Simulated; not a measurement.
## Simulated STM of 1T-MgBrI, 2 layers, AA

Aim: Tersoff-Hamann images and vacuum spectra of 1T-MgBrI, 2 layers, AA.

Main program and level: unnamed code; plane-wave DFT, PBE-D4, built-in PAW, in the first sound run; inputs show where later runs differ.

## (1) The starting structure

The cell holds 6 atoms: 2 I, 2 Mg and 2 Br. Cell: a = 4.040 Å, b = 4.040 Å, c = 47.569 Å, α = 90.0°, β = 90.0°, γ = 120.0°. Vacuum lies along c.

## (2) Relaxation

The starting cell is a guess, so the in-plane lattice and the atoms are relaxed first, with the slab cut off from its images along the normal.

Contents of input.yaml:

```yaml
crystal:
  lattice:
    - [4.04, 0.0, 0.0]
    - [-2.02, 3.4987426313, 0.0]
    - [0.0, 0.0, 47.5691179227]
  atoms:
    - { symbol: I, position: [0.6666666667, 0.3333333333, 0.4130831274] }
    - { symbol: Mg, position: [0.0, 0.0, 0.4436860292] }
    - { symbol: Br, position: [0.3333333333, 0.6666666667, 0.4658391816] }
    - { symbol: I, position: [0.6666666667, 0.3333333333, 0.5341608184] }
    - { symbol: Mg, position: [0.0, 0.0, 0.5647637202] }
    - { symbol: Br, position: [0.3333333333, 0.6666666667, 0.5869168726] }
  periodic: [true, true, false]
kpoints:
  mp_grid: { grid: [8, 8, 1] }
hamiltonian:
  xc: pbe
  dispersion: d4
scf:
  occupations: { method: fermi_dirac, width: 0.05 }
  convergence: { dr2_threshold: 1.0e-09 }
relax:
  f_tol: 0.015
  max_steps: 90
  cell: {}
output:
  write_potential: true
  write_density: true
  volumetric_format: npy
```

Launch:

```console
$ dft run input.yaml --threads 4 --pin off --max-ram 6144MiB --backend cpu --events-out ev --progress --plain --runs-dir out
```

Numbers of over 12 decimals in the logs are rounded to 6 here.

What it wrote:

```text
Warning: relax.cell: scf.convergence.dr2_threshold = 1e-9 eV is looser than the 1.79769533802e-10 eV advised for a relaxation that steers and ends on the stress (1e-10 eV for each atom of the cell: 6, times the square of relax.cell.stress_2d_tol = 0.05 N/m over 18.3 Å (the atoms' height at the walk's start and 5 Å past either face), 2.737e-2 GPa, over a crystal's default 0.05). What an SCF threshold leaves in a stress goes as its square root, and in the free energy as the threshold itself, and one threshold admits the most on a small cell: [figures from the program's tests cut] Set scf.convergence.dr2_threshold to 1.79769533802e-10 eV or tighter. [rest of the remark cut]
Engine: dft, x86_64-unknown-linux-gnu
Pseudopotentials: kind: paw
Pseudopotential: I, paw, valence charge 17, recommended cutoff 420 eV (normal), I.paw
Pseudopotential: Mg, paw, valence charge 10, recommended cutoff 420 eV (normal), Mg.paw
Pseudopotential: Br, paw, valence charge 7, recommended cutoff 420 eV (normal), Br.paw
Functional definition: PBE
  parameter kappa = 0.804
  parameter beta = 0.066725
  exchange = pbe_x(kappa = kappa, mu = beta*pi^2/3)
  correlation = pbe_c(beta = beta)
Crystal: 6 atoms, lattice volume = 672.386 Å³
Basis set: ecut = 420 eV, 13155 PW (Γ), exchange–correlation on 60×60×640 points (8 copies of the dense FFT grid, shifted against one another)
Bands: 41, of which v1, the nominal top of the filled ones, is band 34 counted from 1 (33 counted from 0)
Symmetry: 6 space group operations
Space group: P3m1 (ITA 156), of the structure as read, at distance tolerance 8.8e-5 Å
k-points: 10 of 64 (time reversal used)
Non-local potential: I, projectors of the file, l = 0: 2, l = 1: 2, l = 2: 2, l = 3: 2
Non-local potential: Mg, projectors of the file, l = 0: 3, l = 1: 2, l = 2: 1
Non-local potential: Br, projectors of the file, l = 0: 2, l = 1: 2, l = 2: 2
PAW form: soft (Blöchl's): semilocal exchange-correlation on the pseudo side does not see the compensation charge
PAW one-centre angular grid: I, 590 points (default); XC on 64 Gauss nodes
PAW one-centre angular grid: Mg, 110 points (default); XC on 64 Gauss nodes
PAW one-centre angular grid: Br, 110 points (default); XC on 64 Gauss nodes
Initial density: superposition of atomic densities (neutral atoms: chi_scale 0, normalization atom), corrected by the library's trained network
Initial wavefunctions: pseudopotential atomic-orbital guess
Functional: x = pbe(κ = 0.804, μ = 0.219515), c = pbe(β = 0.066725)
SCF iter   1: F=—  HF=-24447.451522 eV  |F-HF|=—  |Δ(HF+E_count)|=         —  Δρ=7.05e-4  dr2=4.62e-2  ethr=1.77e-3  ⟨swp⟩=22.5  Hψ=3237  notcnv=0  defer=1
preconditioner: auto → Resta (q_TF=auto, 1.862 Å⁻¹)  ε∞=1.6  [insulator: Δε(μ)=3.228 eV  Ē_g=10.878 eV  σ=0.050 eV  W_gap=1.00  n_scr=70 (ndim 8)  ℏωp=8.1 eV  f_vac=0.746  D(μ)=0.00/eV (n_scr^D=0)  ε∞_Penn≈1.6  vacuum switching on, ρ_ref=8.6e-3 e/Å³]
SCF iter   2: F=—  HF=-24447.447485 eV  |F-HF|=—  |Δ(HF+E_count)|=   4.04e-3  Δρ=6.32e-4  dr2=1.52e-2  ethr=6.80e-5  ⟨swp⟩=5.5  Hψ=1180  notcnv=0  defer=23
SCF iter   3: F=—  HF=-24447.444670 eV  |F-HF|=—  |Δ(HF+E_count)|=   2.81e-3  Δρ=1.87e-4  dr2=3.57e-4  ethr=2.24e-5  ⟨swp⟩=3.5  Hψ=605  notcnv=0  defer=23
SCF iter   4: F=—  HF=-24447.445028 eV  |F-HF|=—  |Δ(HF+E_count)|=   3.57e-4  Δρ=5.93e-5  dr2=2.73e-5  ethr=5.25e-7  ⟨swp⟩=3.0  Hψ=887  notcnv=0  defer=25
SCF iter   5: F=—  HF=-24447.445037 eV  |F-HF|=—  |Δ(HF+E_count)|=   9.53e-6  Δρ=2.02e-5  dr2=2.59e-6  ethr=4.01e-8  ⟨swp⟩=4.0  Hψ=953  notcnv=0  defer=25
SCF iter   6: F=—  HF=-24447.445112 eV  |F-HF|=—  |Δ(HF+E_count)|=   7.45e-5  Δρ=8.00e-6  dr2=1.68e-6  ethr=3.80e-9  ⟨swp⟩=3.0  Hψ=792  notcnv=0  defer=25
SCF iter   7: F=—  HF=-24447.445111 eV  |F-HF|=—  |Δ(HF+E_count)|=   3.03e-7  Δρ=2.77e-6  dr2=1.31e-7  ethr=2.46e-9  ⟨swp⟩=3.0  Hψ=759  notcnv=0  defer=25
SCF iter   8: F=—  HF=-24447.445111 eV  |F-HF|=—  |Δ(HF+E_count)|=   1.74e-7  Δρ=8.82e-7  dr2=6.39e-9  ethr=1.93e-10  ⟨swp⟩=3.1  Hψ=755  notcnv=0  defer=25
SCF iter   9: F=-24447.445111 eV  HF=-24447.445111 eV  |F-HF|=7.04e-9  |Δ(HF+E_count)|=   4.64e-8  Δρ=2.55e-7  dr2=4.79e-10  ethr=1.47e-12  ⟨swp⟩=12.3  Hψ=2988  notcnv=0
SCF 1 converged in 9 iterations: F = -24447.445111 eV  dr2 = 4.79e-10
  greatest PAW one-centre occupation: 1.000 electrons in one spin orbital (limit 2), on the Mg atom at site 1 (counted from 0), in its partial waves of l = 0
relax step   1: F+E_penalty+E_count = -24447.44511144 eV  Δ(F+E_penalty+E_count) = +0.000e0 eV  max|allowed force component| = 2.230e0 eV/Å  Δτ_max = 0.0000 Å  P = +8.229 N/m  Ω = 672.386 Å³  fix = [c, alpha, beta]  reactions: c +0.000 N/m  (9 SCF iters, accepted)
Crystal: 6 atoms, lattice volume = 679.522 Å³
Basis set: ecut = 420 eV, 13251 PW (Γ), exchange–correlation on 60×60×640 points (8 copies of the dense FFT grid, shifted against one another)
Initial density: handed on by an earlier stage of this run
Initial wavefunctions: those handed on with the density
iter 1 solved again at ethr=1.48e-4 eV; its pass at ethr=3.10e-3 eV (dr2=1.01e-1 eV) is discarded
SCF iter   1: F=—  HF=-24448.483003 eV  |F-HF|=—  |Δ(HF+E_count)|=         —  Δρ=2.99e-3  dr2=8.77e-2  ethr=1.48e-4  ⟨swp⟩=3.2  Hψ=2993  notcnv=0
preconditioner: auto → Resta (q_TF=auto, 1.859 Å⁻¹)  ε∞=1.6  [insulator: Δε(μ)=3.227 eV  Ē_g=10.666 eV  σ=0.050 eV  W_gap=1.00  n_scr=70 (ndim 8)  ℏωp=8.1 eV  f_vac=0.739  D(μ)=0.00/eV (n_scr^D=0)  ε∞_Penn≈1.6  vacuum switching on, ρ_ref=8.3e-3 e/Å³]
SCF iter   2: F=—  HF=-24448.464102 eV  |F-HF|=—  |Δ(HF+E_count)|=   1.89e-2  Δρ=1.45e-3  dr2=1.12e-2  ethr=1.29e-4  ⟨swp⟩=3.9  Hψ=788  notcnv=0  defer=4
SCF iter   3: F=—  HF=-24448.463039 eV  |F-HF|=—  |Δ(HF+E_count)|=   1.06e-3  Δρ=6.81e-4  dr2=3.34e-3  ethr=1.65e-5  ⟨swp⟩=3.4  Hψ=841  notcnv=0  defer=4
SCF iter   4: F=—  HF=-24448.463141 eV  |F-HF|=—  |Δ(HF+E_count)|=   1.01e-4  Δρ=2.00e-4  dr2=9.83e-4  ethr=4.91e-6  ⟨swp⟩=2.9  Hψ=656  notcnv=0  defer=4
SCF iter   5: F=—  HF=-24448.463022 eV  |F-HF|=—  |Δ(HF+E_count)|=   1.18e-4  Δρ=5.98e-5  dr2=2.97e-5  ethr=1.45e-6  ⟨swp⟩=2.7  Hψ=601  notcnv=0  defer=6
SCF iter   6: F=—  HF=-24448.463054 eV  |F-HF|=—  |Δ(HF+E_count)|=   3.17e-5  Δρ=1.99e-5  dr2=1.01e-5  ethr=4.37e-8  ⟨swp⟩=3.0  Hψ=802  notcnv=0  defer=6
SCF iter   7: F=—  HF=-24448.463050 eV  |F-HF|=—  |Δ(HF+E_count)|=   3.89e-6  Δρ=8.40e-6  dr2=6.15e-7  ethr=1.48e-8  ⟨swp⟩=3.0  Hψ=564  notcnv=0  defer=6
SCF iter   8: F=—  HF=-24448.463121 eV  |F-HF|=—  |Δ(HF+E_count)|=   7.07e-5  Δρ=2.29e-6  dr2=3.51e-8  ethr=9.05e-10  ⟨swp⟩=3.0  Hψ=737  notcnv=0  defer=6
[...]
SCF iter   7: F=—  HF=-24448.634598 eV  |F-HF|=—  |Δ(HF+E_count)|=   6.21e-5  Δρ=6.59e-6  dr2=1.87e-7  ethr=9.00e-9  ⟨swp⟩=2.8  Hψ=527  notcnv=0  defer=7
SCF iter   8: F=—  HF=-24448.634598 eV  |F-HF|=—  |Δ(HF+E_count)|=   1.59e-7  Δρ=2.08e-6  dr2=5.23e-8  ethr=2.75e-10  ⟨swp⟩=3.0  Hψ=851  notcnv=0  defer=7
SCF iter   9: F=—  HF=-24448.634598 eV  |F-HF|=—  |Δ(HF+E_count)|=   5.77e-9  Δρ=6.95e-7  dr2=2.53e-9  ethr=7.69e-11  ⟨swp⟩=3.0  Hψ=798  notcnv=0  defer=7
SCF iter  10: F=-24448.634598 eV  HF=-24448.634598 eV  |F-HF|=1.35e-10  |Δ(HF+E_count)|=   2.04e-9  Δρ=1.84e-7  dr2=4.06e-10  ethr=1.47e-12  ⟨swp⟩=11.5  Hψ=2831  notcnv=0
SCF 3 converged in 10 iterations: F = -24448.634598 eV  dr2 = 4.06e-10
relax step   3: F+E_penalty+E_count = -24448.63459826 eV  Δ(F+E_penalty+E_count) = -1.715e-1 eV  max|allowed force component| = 3.638e-1 eV/Å  Δτ_max = 0.1942 Å  P = -0.090 N/m  Ω = 678.738 Å³  energy of the carried Pulay correction = -1.366e-4 eV  fix = [c, alpha, beta]  reactions: c -0.000 N/m  (10 SCF iters, accepted)
[...]
relax step   4: F+E_penalty+E_count = -24448.71030939 eV  Δ(F+E_penalty+E_count) = -7.571e-2 eV  max|allowed force component| = 8.804e-2 eV/Å  Δτ_max = 0.2000 Å  P = -0.340 N/m  Ω = 668.603 Å³  energy of the carried Pulay correction = +8.193e-5 eV  fix = [c, alpha, beta]  reactions: c -0.000 N/m  (10 SCF iters, accepted)
[...]
relax step   5: F+E_penalty+E_count = -24448.72732417 eV  Δ(F+E_penalty+E_count) = -1.701e-2 eV  max|allowed force component| = 2.909e-2 eV/Å  Δτ_max = 0.1387 Å  P = -0.151 N/m  Ω = 661.998 Å³  energy of the carried Pulay correction = +2.261e-4 eV  fix = [c, alpha, beta]  reactions: c -0.000 N/m  (10 SCF iters, accepted)
[...]
relax step   6: F+E_penalty+E_count = -24448.72845987 eV  Δ(F+E_penalty+E_count) = -1.136e-3 eV  max|allowed force component| = 1.457e-2 eV/Å  Δτ_max = 0.0299 Å  P = -0.022 N/m  Ω = 658.221 Å³  energy of the carried Pulay correction = +3.092e-4 eV  fix = [c, alpha, beta]  reactions: c -0.000 N/m  (8 SCF iters, accepted)
Basis set: ecut = 420 eV, 12963 PW (Γ), exchange–correlation on 54×54×640 points (8 copies of the dense FFT grid, shifted against one another)
Initial wavefunctions: pseudopotential atomic-orbital guess (no wavefunctions were taken with the density)
iter 1 solved again at ethr=9.09e-6 eV; its pass at ethr=3.10e-3 eV (dr2=6.18e-3 eV) is discarded
SCF iter   1: F=—  HF=-24448.728059 eV  |F-HF|=—  |Δ(HF+E_count)|=         —  Δρ=6.62e-6  dr2=7.88e-8  ethr=9.09e-6  ⟨swp⟩=4.1  Hψ=4264  notcnv=0
eigensolver tolerance schedule: the retry pair's looser diagonalisation over-reported the residual by 78409.58 of it (diagonalisation noise at an unbounded share of the residual, at the tolerance the schedule requests for it); recorded, not acted on — ethr = c·dr2/N_el stays at c = 1.0e-1
preconditioner: auto → Resta (q_TF=auto, 1.869 Å⁻¹)  ε∞=1.6  [insulator: Δε(μ)=3.406 eV  Ē_g=10.500 eV  σ=0.050 eV  W_gap=1.00  n_scr=70 (ndim 8)  ℏωp=8.2 eV  f_vac=0.717  D(μ)=0.00/eV (n_scr^D=0)  ε∞_Penn≈1.6  vacuum switching on, ρ_ref=8.0e-3 e/Å³]
SCF iter   2: F=—  HF=-24448.728162 eV  |F-HF|=—  |Δ(HF+E_count)|=   1.03e-4  Δρ=3.49e-6  dr2=5.10e-8  ethr=1.16e-10  ⟨swp⟩=6.6  Hψ=1640  notcnv=0
SCF iter   3: F=—  HF=-24448.728162 eV  |F-HF|=—  |Δ(HF+E_count)|=   1.38e-8  Δρ=1.78e-6  dr2=1.10e-8  ethr=7.51e-11  ⟨swp⟩=2.6  Hψ=592  notcnv=0
SCF iter   4: F=—  HF=-24448.728162 eV  |F-HF|=—  |Δ(HF+E_count)|=   7.49e-9  Δρ=7.58e-7  dr2=1.48e-9  ethr=1.62e-11  ⟨swp⟩=3.1  Hψ=626  notcnv=0
SCF iter   5: F=-24448.728162 eV  HF=-24448.728162 eV  |F-HF|=8.08e-10  |Δ(HF+E_count)|=   1.74e-9  Δρ=2.91e-7  dr2=1.40e-10  ethr=1.47e-12  ⟨swp⟩=20.0  Hψ=3294  notcnv=0
SCF 7 converged in 5 iterations: F = -24448.728162 eV  dr2 = 1.40e-10
relax step   7: F+E_penalty+E_count = -24448.72816222 eV  Δ(F+E_penalty+E_count) = +2.977e-4 eV  max|allowed force component| = 1.455e-2 eV/Å  Δτ_max = 0.0000 Å  P = -0.022 N/m  Ω = 658.221 Å³  fix = [c, alpha, beta]  reactions: c -0.000 N/m  stress off target by 2.17e-2 N/m on what of the cell is left free  SCF on the basis re-selected at this cell (its energy is not comparable with the rows above)  (5 SCF iters)
basis re-selected at this cell: Δ(F+E_penalty+E_count) = +2.977e-4 eV, ΔP = +0.000 N/m vs the last step (what re-selecting the basis moved, of the pressure what is left beyond the Pulay correction that the steps carried, after the strain that the cell walked since its last selection, with what the two solves' SCF thresholds leave and, on support functions, any second-order correction that the steps lacked; it is no measure of the basis error at this ecutwfc). The dense FFT grid was sized anew with the basis: this SCF ran on 27×27×320 points, the steps before it on 30×30×320, so part of this shift can come from that change (see relax.cell in the input reference). [rest of the remark cut]
SCF converged after 5 iterations
Free energy (F): -24448.728162 eV
Harris-Foulkes:  -24448.728162 eV  (|F-HF|=8.08e-10)
Internal energy: -24448.728162 eV  (E = F + TS)
E sigma→0 (E₀):  -24448.728162 eV
Fermi energy:    -4.423179 eV
--- Per-component energies (eV) ---
  E_band       = -2254.532663
  E_kinetic    = 797.934688
  E_local      = -244270.356287  (includes V_loc(G=0)·N_el)
  E_nonlocal   = 150.350714
  E_hartree    = 121262.045765
  E_xc         = -844.013963
  E_vxc        = -540.355297  (∫ρ·V_xc dr)
  E_paw        = -14712.594161  (= ΣΔE_a)
  E_vpaw       = -916.197010  (= ΣTr[D̂ρ^β])
  E_aug_tail   = -0.000048  (compensation charges beyond the density's cutoff)
  E_ewald      = 113169.305228
  E_disp       = -1.400098  (pairwise vdW)
  E_smearing   = -0.000000  (= −TS)
  E_closure    = -0.000000  (closes the sum)
  Σ components = -24448.728162   (vs F -24448.728162, Δ=0.00e0)
--- Forces (eV/Å), atoms counted from 1 ---
  atom   1  I     -0.00000000    -0.00000000     0.00554338
  atom   2  Mg     0.00000000    -0.00000000     0.00288384
  atom   3  Br    -0.00000000     0.00000000    -0.01454550
  atom   4  I      0.00000000    -0.00000000     0.00886394
  atom   5  Mg     0.00000000    -0.00000000     0.00561649
  atom   6  Br     0.00000000     0.00000000    -0.00835838
  max |Σ_I F_I| component: 3.78e-6 eV/Å
--- 2D stress c σ (N/m, compression-positive) ---
       -0.021656      -0.000000      -0.000000
        0.000000      -0.021656      -0.000000
       -0.000000      -0.000000      -0.000000
  P = ½ c Tr σ = -0.0217 N/m
--- Band table (eV; the first three rows and the last of 10) ---
  k-point 0: bands = [... 30 lower, -6.2059, -6.2059, -6.1568, -6.1568, -2.7510, -2.2396, -1.1812 (-1.1812°), -1.0107 (-1.0107°), ... 3 higher]
  k-point 1: bands = [... 30 lower, -6.8287, -6.7575, -6.3331, -6.2793, -2.2145, -1.8316 (-1.8316°), -0.6576 (-0.6577°), -0.4912 (-0.4912°), ... 3 higher]
  k-point 2: bands = [... 30 lower, -7.3943, -7.0567, -6.6134, -6.5457, -1.7144, -1.5195, -0.8453 (-0.8453°), -0.5976 (-0.5976°), ... 3 higher]
  k-point 9: bands = [... 30 lower, -7.8198, -7.5162, -7.4017, -7.1655, -1.7647, -1.4793, -0.0750, 0.2809, ... 3 higher]
  ° read free of the cell's end (the report's vacuum.weakly_bound_levels)
--- Relaxed structure (6 steps of the walk, 6 accepted, 1 SCFs on fresh bases) ---
  F+E_penalty+E_count = -24448.72816222 eV   max|allowed force component| = 1.455e-2 eV/Å   (the final SCF, on the basis selected at the relaxed cell)
  cell:  # Å, volume = 658.2207 Å³
    - [3.997219, 0, 0]
    - [-1.998609, 3.461693, 0]
    - [0, 0, 47.5691179227]
  atoms:
    - { symbol: I, position: [0.666667, 0.333333, 0.398038] }
    - { symbol: Mg, position: [-1.6233542668482365e-17, -4.63815504813782e-18, 0.434468] }
    - { symbol: Br, position: [0.333333, 0.666667, 0.464839] }
    - { symbol: I, position: [0.666667, 0.333333, 0.535942] }
    - { symbol: Mg, position: [1.3360535588234113e-17, 3.817295882352606e-18, 0.572350] }
    - { symbol: Br, position: [0.333333, 0.666667, 0.602812] }
```

Elapsed: 37 s, on 4 threads of Intel Xeon Platinum 8375C at 2.90GHz (Ice Lake), shared host; peak memory 1.2 GiB.

The steps of the relaxation:

| step | energy less that of the first step (eV) | largest force component (eV/Å) | volume (Å³) |
| --- | --- | --- | --- |
| 1 | 0.0000 | 2.2303 | 672.39 |
| 2 | -1.0180 | 0.8547 | 679.52 |
| 3 | -1.1895 | 0.3638 | 678.74 |
| 4 | -1.2652 | 0.0880 | 668.60 |
| 5 | -1.2822 | 0.0291 | 662.00 |
| 6 | -1.2833 | 0.0146 | 658.22 |
| 7* | -1.2831 | 0.0145 | 658.22 |

Relaxation steps marked * repeat the geometry before them on a plane-wave basis chosen anew for their cell, so energy and pressure can jump there.

Forces are held to the 6 operations that the run works with; a distortion that breaks them can't arise in this run.

```
cell as run  before  after  change
      a (Å)   4.040  3.997  -1.1 %
      b (Å)   4.040  3.997  -1.1 %
```

The atoms that moved most (Å, along periodic axes as changes of fractional coordinates times the final cell, across vacuum about the mean position):

| atom | dx | dy | dz | length |
| --- | --- | --- | --- | --- |
| Br6 | 0.000 | 0.000 | 0.756 | 0.756 |
| I1 | 0.000 | 0.000 | -0.716 | 0.716 |
| Mg2 | 0.000 | 0.000 | -0.438 | 0.438 |
| Mg5 | 0.000 | 0.000 | 0.361 | 0.361 |
| I4 | 0.000 | 0.000 | 0.085 | 0.085 |
| Br3 | 0.000 | 0.000 | -0.048 | 0.048 |

The relaxed structure:

```xyz
6
Lattice="3.9972 0.0000 0.0000 -1.9986 3.4617 0.0000 0.0000 0.0000 47.5691" Properties=species:S:1:pos:R:3
I     1.9986    1.1539   18.9343
Mg    0.0000    0.0000   20.6673
Br    0.0000    2.3078   22.1120
I     1.9986    1.1539   25.4943
Mg    0.0000    0.0000   27.2262
Br    0.0000    2.3078   28.6753
```

Numbers from this step:

| Item | Value |
| --- | --- |
| gap on the k-mesh | 3.406 eV |

The lattice constant a goes from 4.040 to 3.997 Å.

(Part 1 of 3 ends here.)

[Logs are printed without paths, hosts, clocks, repeated set-up lines and the standing remarks that a program may print on its own settings, such as how far it seeks lower states.]

[Hosts, paths, dates, database ids (printed as entryN), source tags and the programs' standing remarks are cut or masked in the printed files.]
